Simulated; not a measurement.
# Photoemission of C(111) with SH on 25 % of the top atoms and H on the rest, part 3 of 4

Aim: core-level components, unfolded bands and work function of C(111) with SH on 25 % of the top atoms and H on the rest.

DFT, PBE, plane-wave PAW, scalar-relativistic; PAW set soft_1.

So far, gap on the k-mesh (eV): step 2 (relaxing the atoms) 2.87.

## (3) Bands by layer (continued)

This run's widths, added to any smearing of the DOS itself: Gaussian 0.15 eV, Lorentzian 0.05 eV plus 0.08 an eV of depth. Intensity against binding energy, zero at the valence-band maximum; values in % of the maximum within 13 eV:

| binding energy (eV) | 21.2 eV | 100 eV | 250 eV | 1486.7 eV | 9251.7 eV |
| --- | --- | --- | --- | --- | --- |
| -1 | 1.42 | 2.05 | 1.69 | 1.48 | 0.954 |
| 0 | 6.77 | 7.09 | 4.67 | 2.79 | 1.38 |
| 1 | 42.7 | 87.4 | 93.1 | 58.8 | 12.7 |
| 2 | 54.6 | 57.2 | 38.9 | 21.5 | 8.26 |
| 3 | 78.0 | 76.0 | 46.8 | 27.0 | 15.2 |
| 4 | 91.6 | 98.9 | 69.8 | 52.5 | 36.7 |
| 5 | 92.8 | 96.8 | 65.8 | 48.6 | 31.6 |
| 6 | 80.9 | 84.2 | 55.6 | 40.8 | 25.2 |
| 7 | 58.4 | 65.8 | 46.9 | 39.0 | 24.8 |
| 8 | 55.8 | 67.4 | 50.5 | 46.5 | 31.1 |
| 9 | 27.6 | 43.5 | 37.1 | 39.6 | 27.5 |
| 10 | 25.5 | 56.8 | 52.5 | 61.6 | 45.6 |
| 11 | - | 62.4 | 58.8 | 72.2 | 56.8 |
| 12 | - | 49.3 | 49.0 | 65.3 | 55.3 |
| 13 | - | 57.3 | 63.8 | 102 | 102 |
| 14 | - | 59.9 | 68.0 | 105 | 100 |
| 15 | - | 57.5 | 64.4 | 89.2 | 72.5 |
| 16 | - | 52.4 | 58.5 | 77.3 | 57.9 |
| 17 | - | 42.3 | 47.2 | 60.9 | 43.7 |
| 18 | - | 34.0 | 38.2 | 48.7 | 33.9 |
| 19 | - | 25.9 | 29.5 | 37.5 | 25.7 |
| 20 | - | 16.8 | 19.5 | 24.9 | 17.0 |
| 21 | - | 8.22 | 9.46 | 12.2 | 8.45 |
| 22 | - | 4.20 | 4.74 | 6.13 | 4.37 |

Maxima picked by a test of local sharpness, so broad peaks and shoulders can be missing; peaks within 0.45 eV of a curve's cut are left out. Valence peaks, by row, the first 40 of 43 rows:

| photon energy (eV) | binding energy (eV) | height (% of the maximum within 13 eV) | main shell | its share (%) |
| --- | --- | --- | --- | --- |
| 21.2 | 7.41 | 61.28 | C 2p | 85.73 |
| 21.2 | 5.91 | 81.73 | C 2p | 88.17 |
| 21.2 | 4.76 | 98.38 | C 2p | 84.86 |
| 21.2 | 4.31 | 100 | C 2p | 84.2 |
| 21.2 | 2.96 | 78 | C 2p | 90.59 |
| 21.2 | 2.06 | 55.38 | C 2p | 88.07 |
| 21.2 | 1.51 | 52.48 | C 2p | 76.57 |
| 21.2 | 1.01 | 43.05 | C 2p | 60.2 |
| 21.2 | 0.2596 | 12.42 | C 2p | 93.77 |
| 100 | 14.51 | 61.71 | C 2s | 68.5 |
| 100 | 13.46 | 61.34 | C 2s | 57.34 |
| 100 | 10.81 | 63.48 | C 2s | 52.84 |
| 100 | 7.46 | 71.06 | C 2p | 60.92 |
| 100 | 5.91 | 85.06 | C 2p | 69.11 |
| 100 | 4.81 | 99.66 | C 2p | 68.24 |
| 100 | 4.16 | 100 | C 2p | 67.18 |
| 100 | 2.01 | 57.49 | C 2p | 67.63 |
| 100 | 1.11 | 91.94 | S 3p | 74.61 |
| 100 | 0.2596 | 12.31 | C 2p | 75.55 |
| 250 | 14.51 | 69.46 | C 2s | 77.5 |
| 250 | 13.46 | 69.71 | C 2s | 64.29 |
| 250 | 10.86 | 59.46 | C 2s | 71.93 |
| 250 | 9.01 | 37.15 | C 2s | 68.32 |
| 250 | 7.56 | 51.76 | C 2s | 49.15 |
| 250 | 5.91 | 56.15 | C 2p | 42.8 |
| 250 | 4.91 | 66.26 | C 2p | 40.83 |
| 250 | 3.91 | 70.34 | S 3p | 38.66 |
| 250 | 1.11 | 100 | S 3p | 88.54 |
| 1487 | 13.41 | 113.1 | C 2s | 51.85 |
| 1487 | 10.91 | 72.5 | C 2s | 77.37 |
| 1487 | 9.11 | 39.97 | C 2s | 84.27 |
| 1487 | 7.96 | 46.57 | C 2s | 75.24 |
| 1487 | 5.91 | 41.2 | C 2s | 59.7 |
| 1487 | 5.01 | 48.75 | C 2s | 44.57 |
| 1487 | 3.76 | 55.65 | S 3s | 35.47 |
| 1487 | 1.11 | 63.7 | S 3p | 91.1 |
| 9252 | 13.41 | 114.5 | S 3s | 66.44 |
| 9252 | 11.01 | 56.87 | C 2s | 63.53 |
| 9252 | 8.01 | 31.17 | C 2s | 73.51 |
| 9252 | 5.91 | 25.5 | C 2s | 62.86 |

From the valence-band maximum. Planar mean, electrostatic potential against z:

z (Å), planar mean, electrostatic potential (eV) and a bar from the least value:
```
      0.0        4.3 #############################
      0.5        4.0 #############################
      1.0        3.8 #############################
      1.5        3.7 #############################
      2.0        3.7 #############################
      2.5        3.7 #############################
      3.0        3.7 #############################
      3.5        3.7 #############################
      4.0        3.7 #############################
      4.5        3.7 #############################
      5.0        3.7 #############################
      5.5        3.6 #############################
      6.0        3.4 ############################
      6.5        2.4 ###########################
      7.0       -0.8 #######################
      7.5       -1.7 ######################
      8.0      -13.7 #######
      8.5      -18.1 ##
      9.0       -7.5 ###############
      9.5       -1.7 ######################
     10.0      -12.6 #########
     10.5      -18.8 #
     11.0       -9.0 #############
     11.5       -1.1 #######################
     12.0      -11.1 ##########
     12.5      -19.5 
     13.0       -9.9 ############
     13.5       -0.2 ########################
     14.0       -1.2 #######################
     14.5       -1.3 ######################
     15.0       -0.8 #######################
     15.5        3.2 ############################
     16.0        4.5 ##############################
     16.5        4.7 ##############################
     17.0        4.8 ##############################
     17.5        4.8 ##############################
     18.0        4.8 ##############################
     18.5        4.8 ##############################
     19.0        4.8 ##############################
     19.5        4.8 ##############################
     20.0        4.8 ##############################
     20.5        4.8 ##############################
     21.0        4.7 ##############################
     21.5        4.4 ##############################
```

Shapes are the site's partial DOS without matrix elements, which overweights lines from ligand s bands. Intensity against emission energy less the core level's binding energy, zero at the valence-band maximum; read off at these points; 7 of 9 lines; values in % of the unpolarised maximum:

| emission energy less the core level's binding energy (eV) | S K-beta | S K-beta, E along x | S K-beta, E along y | S K-beta, E along z | S L2,3 | C K | C K, E along x |
| --- | --- | --- | --- | --- | --- | --- | --- |
| -22.0 | 0.262 | 0.225 | 0.184 | 0.377 | 1.14 | 1.13 | 1.17 |
| -21.0 | 0.345 | 0.263 | 0.211 | 0.560 | 1.60 | 1.88 | 1.94 |
| -20.0 | 0.482 | 0.316 | 0.248 | 0.882 | 2.45 | 3.54 | 3.73 |
| -19.0 | 0.677 | 0.392 | 0.299 | 1.34 | 4.05 | 6.02 | 6.38 |
| -18.0 | 0.893 | 0.503 | 0.368 | 1.81 | 6.74 | 8.71 | 9.40 |
| -17.0 | 1.14 | 0.668 | 0.464 | 2.27 | 12.0 | 11.5 | 12.4 |
| -16.0 | 1.38 | 0.926 | 0.603 | 2.61 | 21.5 | 14.4 | 15.6 |
| -15.0 | 1.58 | 1.36 | 0.807 | 2.57 | 40.6 | 16.4 | 17.9 |
| -14.0 | 1.84 | 2.08 | 1.11 | 2.34 | 83.0 | 17.3 | 18.6 |
| -13.0 | 2.05 | 2.54 | 1.33 | 2.29 | 90.1 | 18.7 | 20.0 |
| -12.0 | 2.39 | 2.58 | 1.48 | 3.12 | 39.4 | 24.7 | 26.7 |
| -11.0 | 3.52 | 3.42 | 2.00 | 5.13 | 27.7 | 35.3 | 33.5 |
| -10.0 | 4.52 | 4.32 | 2.53 | 6.71 | 17.2 | 33.6 | 31.9 |
| -9.0 | 6.51 | 7.16 | 3.96 | 8.42 | 8.67 | 32.5 | 33.1 |
| -8.0 | 12.8 | 14.3 | 7.57 | 16.6 | 10.2 | 56.4 | 51.4 |
| -7.0 | 19.0 | 22.3 | 11.3 | 23.5 | 9.10 | 63.4 | 60.0 |
| -6.0 | 27.8 | 37.9 | 18.1 | 27.4 | 11.9 | 81.0 | 79.5 |
| -5.0 | 39.8 | 56.6 | 26.6 | 36.3 | 19.4 | 93.6 | 88.7 |
| -4.0 | 52.4 | 64.5 | 33.0 | 59.7 | 30.6 | 94.5 | 90.8 |
| -3.8 | 53.9 | 65.9 | 34.4 | 61.4 | 33.0 | 90.5 | 89.3 |
| -3.7 | 54.0 | 65.7 | 34.9 | 61.5 | 33.0 | 88.8 | 88.5 |
| -3.0 | 44.8 | 46.7 | 37.2 | 50.4 | 15.5 | 82.8 | 84.1 |
| -2.0 | 59.2 | 44.1 | 96.7 | 36.7 | 3.92 | 58.4 | 57.6 |
| -1.2 | 99.7 | 73.7 | 202 | 23.6 | 2.18 | 36.5 | 36.8 |
| -1.0 | 93.9 | 69.8 | 193 | 18.6 | 1.74 | 31.1 | 32.9 |
| 0.0 | 20.1 | 15.5 | 39.8 | 4.91 | 0.752 | 8.69 | 11.1 |
| 1.0 | 5.59 | 4.61 | 9.90 | 2.27 | 0.546 | 1.91 | 1.95 |

Recipe: projected DOS times atomic cross section and asymmetry factor (linear light, 10° from the polarisation), occupied states only, Fermi edge at 77 K, a Lorentzian width of 0.05 eV growing by 0.08 eV per eV of binding energy, and a resolution of 0.15 eV. Each atom is damped by exp[−depth/(λ cos θ)], θ = 45° from the normal, λ from the universal curve. Curves are cut 10 eV under the photon energy, above any shell that the free atom's threshold puts out of reach, or at the lower edge of the window: 10.4 eV at 21.2 eV, 22.3 eV at 100 eV, 22.3 eV at 250 eV, 22.3 eV at 1486.7 eV and 22.3 eV at 9251.7 eV. Matrix elements of the solid and inelastic losses aren't modelled, nor non-dipole terms, which matter above 3 keV.

How the area divides among the shells (%):

| shell | 21.2 eV | 100 eV | 250 eV | 1486.7 eV | 9251.7 eV |
| --- | --- | --- | --- | --- | --- |
| S 3s | 0.0 | 4.6 | 7.8 | 20.1 | 38.7 |
| S 3p | 5.0 | 10.9 | 15.9 | 9.7 | 2.3 |
| H 1s | 7.9 | 1.9 | 0.8 | 0.2 | 0.1 |
| C 2s | 2.3 | 38.2 | 54.9 | 66.9 | 58.6 |
| C 2p | 84.8 | 44.5 | 20.6 | 3.1 | 0.3 |

Cross sections used, in Mb an electron:

| shell | 21.2 eV | 100 eV | 250 eV | 1486.7 eV | 9251.7 eV |
| --- | --- | --- | --- | --- | --- |
| S 3s | - | 0.12 | 0.029 | 9.8e-4 | 1.0e-5 |
| S 3p | 1.1 | 0.13 | 0.026 | 2.5e-4 | 5.0e-7 |
| H 1s | 1.9 | 0.019 | 0.0011 | 3.0e-6 | 6.0e-9 |
| C 2s | 0.58 | 0.18 | 0.028 | 3.1e-4 | 1.3e-6 |
| C 2p | 2.7 | 0.079 | 0.0047 | 9.8e-6 | 6.5e-9 |

Regions along c: top from 12.6 to 18.9 Å, middle from 9.2 to 12.6 Å, bottom from 3.0 to 9.2 Å. The top region's edge passes close to a layer, so the weights are only a guide.

States with weight above 0.08 nearest the zero at K of the zone, within the window kept, -6.6 to 7.4 eV (levels that the program groups as degenerate share a row):

| E (eV) | weight, total | weight, top | weight, middle | weight, bottom |
| --- | --- | --- | --- | --- |
| -5.16 | 0.62 | 0.11 | 0.18 | 0.33 |
| -4.96 | 0.58 | 0.07 | 0.35 | 0.16 |
| -4.90 | 0.54 | 0.03 | 0.30 | 0.21 |
| -4.88 | 0.13 | 0.01 | 0.07 | 0.05 |
| -4.76 | 0.57 | 0.12 | 0.34 | 0.12 |
| -4.48 | 0.75 | 0.25 | 0.26 | 0.24 |
| -3.41 | 0.15 | 0.13 | 0.02 | 0.00 |
| -1.00 | 0.24 | 0.23 | 0.01 | 0.00 |
| 3.88 | 0.21 | 0.19 | 0.02 | 0.00 |
| 4.50 | 0.34 | 0.29 | 0.05 | 0.00 |

States with weight above 0.08 nearest the zero at Γ of the zone, within the window kept, -6.6 to 7.4 eV (levels that the program groups as degenerate share a row):

| E (eV) | weight, total | weight, top | weight, middle | weight, bottom |
| --- | --- | --- | --- | --- |
| -2.00 | 0.98 | 0.09 | 0.73 | 0.16 |
| -1.99 | 1.00 | 0.09 | 0.74 | 0.17 |
| -1.39 | 0.93 | 0.19 | 0.45 | 0.29 |
| -1.39 | 0.24 | 0.10 | 0.07 | 0.07 |
| -1.06 | 1.00 | 0.19 | 0.35 | 0.45 |
| -1.01 | 0.87 | 0.17 | 0.30 | 0.40 |
| -0.01 | 1.00 | 0.11 | 0.54 | 0.35 |
| 0.00 | 0.99 | 0.11 | 0.54 | 0.34 |
| 2.87 | 0.98 | 0.02 | 0.05 | 0.83 |
| 3.42 | 0.64 | 0.60 | 0.00 | 0.01 |

States with weight above 0.08 nearest the zero at M of the zone, within the window kept, -6.6 to 7.4 eV (levels that the program groups as degenerate share a row):

| E (eV) | weight, total | weight, top | weight, middle | weight, bottom |
| --- | --- | --- | --- | --- |
| -4.24 | 0.90 | 0.18 | 0.30 | 0.42 |
| -4.24 | 0.10 | 0.02 | 0.03 | 0.04 |
| -4.05 | 0.20 | 0.18 | 0.02 | 0.00 |
| -3.16 | 0.87 | 0.14 | 0.46 | 0.27 |
| -3.00 | 0.15 | 0.06 | 0.06 | 0.03 |
| -2.94 | 0.88 | 0.10 | 0.49 | 0.29 |
| -2.93 | 0.09 | 0.01 | 0.05 | 0.03 |
| -1.39 | 0.11 | 0.10 | 0.01 | 0.00 |
| 3.42 | 0.17 | 0.14 | 0.03 | 0.00 |
| 3.97 | 0.23 | 0.22 | 0.01 | 0.00 |

The largest force component on a free atom is 0.019 eV/Å, so the atoms are at rest for these settings too.

## (4) Z+1 stand-in on atom 6

System of this step: H8C23SN. The cell holds 33 atoms: 8 H, 1 S, 1 N and 23 C. Cell: a = 5.044 Å, b = 5.044 Å, c = 21.804 Å, α = 90.0°, β = 90.0°, γ = 60.0°. It derives from C. Regions: ad, 5 atoms (1 S and 4 H); L1, 4 atoms (1 N and 3 C); L2, 4 atoms (4 C); L3, 4 atoms (4 C); mid, 4 atoms (4 C); rest, 12 atoms (8 C and 4 H). Vacuum lies along c.

An atom with a screened core hole acts much like the next element, so total energies with that element on different sites give core-level shifts.

The input, input.yaml:

```yaml
crystal:
  lattice:
    - [5.044499777, 0.0, 0.0]
    - [2.5222498885, 4.3686649563, 0.0]
    - [0.0, 0.0, 21.8036689229]
  atoms:
    - { symbol: H, position: [0.2745797135, -0.1379911813, 0.6849435576] }
    - { symbol: S, position: [-0.0276291347, 0.0138362714, 0.6721738952] }
    - { symbol: H, position: [0.5042218203, 0.0019955776, 0.6338932489] }
    - { symbol: H, position: [-5.1129e-06, 0.5000684872, 0.6338404442] }
    - { symbol: H, position: [0.5041434845, 0.4936756431, 0.6338846789] }
    - { symbol: "N", position: [-0.0004531133, 0.0001094114, 0.585238225] }
    - { symbol: C, position: [0.5006104055, 0.0003891305, 0.5833511687] }
    - { symbol: C, position: [0.0004315694, 0.4997584454, 0.5833485165] }
    - { symbol: C, position: [0.5006984086, 0.4988094538, 0.5833422317] }
    - { symbol: C, position: [0.8337808074, 0.3334489674, 0.5613703068] }
    - { symbol: C, position: [0.3333452118, 0.3332577072, 0.5607033913] }
    - { symbol: C, position: [0.8336666062, 0.832656171, 0.561327835] }
    - { symbol: C, position: [0.3338033082, 0.8330161602, 0.5620944641] }
    - { symbol: C, position: [0.8339822487, 0.3319811981, 0.490092941] }
    - { symbol: C, position: [0.3334872832, 0.3332211846, 0.4898604369] }
    - { symbol: C, position: [0.8339763253, 0.8338830501, 0.4900604579] }
    - { symbol: C, position: [0.3318488549, 0.833982606, 0.4903028203] }
    - { symbol: C, position: [0.1666534624, 0.166555964, 0.4664289481] }
    - { symbol: C, position: [0.6667861001, 0.1665537372, 0.4663440176] }
    - { symbol: C, position: [0.166645121, 0.6666789494, 0.4664203085] }
    - { symbol: C, position: [0.6665845564, 0.6666186649, 0.4668082957] }
    - { symbol: C, position: [0.166666667, 0.166666667, 0.395568844] }
    - { symbol: C, position: [0.666666667, 0.166666667, 0.395568844] }
    - { symbol: C, position: [0.166666667, 0.666666667, 0.395568844] }
    - { symbol: C, position: [0.666666667, 0.666666667, 0.395568844] }
    - { symbol: C, position: [0.0, 0.0, 0.371955749] }
    - { symbol: C, position: [0.5, 0.0, 0.371955749] }
    - { symbol: C, position: [0.0, 0.5, 0.371955749] }
    - { symbol: C, position: [0.5, 0.5, 0.371955749] }
    - { symbol: H, position: [0.0, 0.0, 0.321046885] }
    - { symbol: H, position: [0.5, 0.0, 0.321046885] }
    - { symbol: H, position: [0.0, 0.5, 0.321046885] }
    - { symbol: H, position: [0.5, 0.5, 0.321046885] }
kpoints:
  mp_grid: { grid: [6, 6, 1] }
scf:
  occupations: { method: fermi_dirac, width: 0.02 }
  n_extra_bands: 25
hamiltonian:
  xc: pbe
  pseudopotentials: { kind: paw, paw: { folder: soft_1 } }
output:
  forces: true
  write_potential: true
  volumetric_format: []
efield:
  axis: 3
  dipole_correction: true
```

Launch:

```console
$ dft run input.yaml --threads 4 --pin off --max-ram 11264MiB --backend cpu --events-out ev --progress --plain --runs-dir out
```

Numbers of over 12 decimals in the logs are rounded to 6 here.

The program printed:

```text
[...]
Crystal: 33 atoms, lattice volume = 480.503 Å³
Basis set: ecut = 420 eV, 9499 PW (Γ), exchange–correlation on 72×72×300 points (8 copies of the dense FFT grid, shifted against one another)
Bands: 81, of which v1, the nominal top of the filled ones, is band 56 counted from 1 (55 counted from 0)
Symmetry: 1 space group operations
[...]
k-points: 20 of 36 (time reversal used)
[...]
SCF iter   1: F=—  HF=-7190.529745 eV  |F-HF|=—  |Δ(HF+E_count)|=         —  Δρ=8.52e-2  dr2=3.11e1  ethr=3.10e-3  p=0.000 e·Å  D=1.25e-6 V/Å  ΔV_dip=-0.00 eV  dr2_dipole=2.18e-2  V_vac-E_F(+/−)=4.61/4.61 eV  ⟨swp⟩=8.8  Hψ=10099  notcnv=0  defer=165
[...]
SCF iter  26: F=-7180.127286 eV  HF=-7180.127286 eV  |F-HF|=2.50e-8  |Δ(HF+E_count)|=   2.76e-8  Δρ=2.84e-6  dr2=5.25e-8  ethr=9.01e-11  p=-0.248 e·Å  D=-9.34e-2 V/Å  ΔV_dip=2.04 eV  dr2_dipole=4.61e-9  V_vac-E_F(+/−)=3.53/1.49 eV  ⟨swp⟩=13.6  Hψ=12635  notcnv=0
WARN: efield: at this solve's end the planar-averaged density reaches 9.37e-5 e/Å³ inside the ramp window [0.9071, 0.0989] (bound 1e-5 e/Å³); the window's nearer edge stands 4.84 Å from this solve's nearest atom along the axis. Its work functions, free energy, forces, stress, dipole, levels and responses can be off, and this figure does not tell by how much. A short vacuum, a low `basis.ecutwfc` or `basis.ecutrho_ratio` and negative occupations (`scf.occupations.method`) can put density there. See the manual's quickstart, § The vacuum guard
SCF 1 converged in 26 iterations: F = -7180.127286 eV  dr2 = 5.25e-8
[...]
SCF converged after 26 iterations
Free energy (F): -7180.127286 eV
[...]
Internal energy: -7180.105955 eV  (E = F + TS)
E sigma→0 (E₀):  -7180.116621 eV
Entropy (-TS):   -0.021332 eV (-0.646 meV/atom)
Fermi energy:    3.747266 eV
Dipole field:    D = -0.093329 V/Å  (p = -0.247829 e·Å, saw-weighted, corrected)
Work function:   Φ+ = 3.5314 eV   Φ− = 1.4951 eV (in doubt: plateau slope 1.2e-2 eV/Å)
[...]
Vacuum region:   at the solve's end the planar-averaged density reaches 9.37e-5 e/Å³ inside the ramp window [0.9071, 0.0989] (bound 1e-5 e/Å³)
[...]
--- Forces (eV/Å), atoms counted from 1 ---
  atom   1  H     -0.05850402     0.03398975    -0.16264314
  atom   2  S     -0.51105118     0.29770016     5.42521946
  atom   3  H      0.00925905     0.00041091    -0.03896611
  atom   4  H     -0.00300012     0.00199119     0.04266222
  atom   5  H      0.00498175    -0.00881638    -0.03806434
  atom   6  N      0.55325855    -0.31898044    -4.04430538
  atom   7  C     -0.02940489     0.50045542     0.67156332
  atom   8  C      0.42581407    -0.24921379     0.56210397
  atom   9  C     -0.45773755    -0.22178723     0.68480953
  atom  10  C      0.02165995     0.06405578    -0.92065283
  atom  11  C      0.00084536     0.00392589    -0.17083967
  atom  12  C     -0.03610088    -0.05353244    -0.90075552
  atom  13  C      0.01979404    -0.01216192    -1.17257225
  atom  14  C     -0.00087992    -0.09706107     0.06784046
  atom  15  C     -0.00564833    -0.00520575    -0.05287444
  atom  16  C      0.07816451     0.05557996     0.08471025
  atom  17  C     -0.01950402     0.01964537     0.09583120
  atom  18  C      0.06754482     0.02866617    -0.03493406
  atom  19  C     -0.06449689     0.03824355    -0.03104142
  atom  20  C      0.01042031    -0.07213866    -0.03322629
  atom  21  C     -0.00724396     0.00778176     0.08313327
  atom  22  C     -0.03611343    -0.04497405    -0.90621927
  atom  23  C      0.03758328    -0.02153631    -0.93916555
  atom  24  C      0.02023678     0.04901580    -0.91024159
  atom  25  C     -0.02188226     0.00633211    -0.85148657
  atom  26  C     -0.00011406     0.00024497     0.71110333
  atom  27  C      0.00021711    -0.01897057     0.76024758
  atom  28  C     -0.01580835     0.00887610     0.78065212
  atom  29  C      0.01674528     0.00913305     0.75766732
  atom  30  H     -0.00005871    -0.00027780     0.11120015
  atom  31  H      0.00029624    -0.00316745     0.12330961
  atom  32  H     -0.00172651     0.00080959     0.12324542
  atom  33  H      0.00244306     0.00097218     0.12312312
  max |Σ_I F_I| component: 4.34e-4 eV/Å
--- Band table (eV; the first three rows and the last of 20) ---
  k-point 0: bands = [... 52 lower, 0.0756, 0.2312, 0.2397, 3.6118, 3.8270, 4.5311, 5.0587, 5.5000, ... 21 higher]
  k-point 1: bands = [... 52 lower, -0.4933, -0.0334, 0.1442, 3.7146, 3.9451, 4.8748, 5.1525, 5.6441, ... 21 higher]
  k-point 2: bands = [... 52 lower, -1.2127, -0.6864, 0.2402, 3.7585, 4.3762, 5.2155, 5.3427, 5.8904, ... 21 higher]
  k-point 19: bands = [... 52 lower, -1.5206, -1.3734, 0.2826, 3.7243, 5.0617, 5.0978, 5.4120, 5.5201, ... 21 higher]
```

Wall time 2.2 min (4 threads of Intel Xeon at 2.50GHz (Skylake/Cascade Lake), shared host); peak memory 1.4 GiB.

This run has no spin polarisation although its electron count is odd.

Numbers from this step:

```
free energy             : -7180.1273 eV
energy at zero smearing : -7180.1166 eV
smearing term TS        : 0.02133 eV
Fermi energy            : 3.747 eV
```

(Part 3 of 4 ends here.)

[Logs are printed without paths, hosts, clocks, repeated set-up lines and the standing remarks that a program may print on its own settings, such as how far it seeks lower states.]

[Hosts, paths, dates, database ids (printed as entryN), source tags and the programs' standing remarks are cut or masked in the printed files.]

[Maps of the electrostatic potential energy from the program leave out the sawtooth potential of an applied field or a dipole correction, so their vacuum need not be flat; work functions include it.]
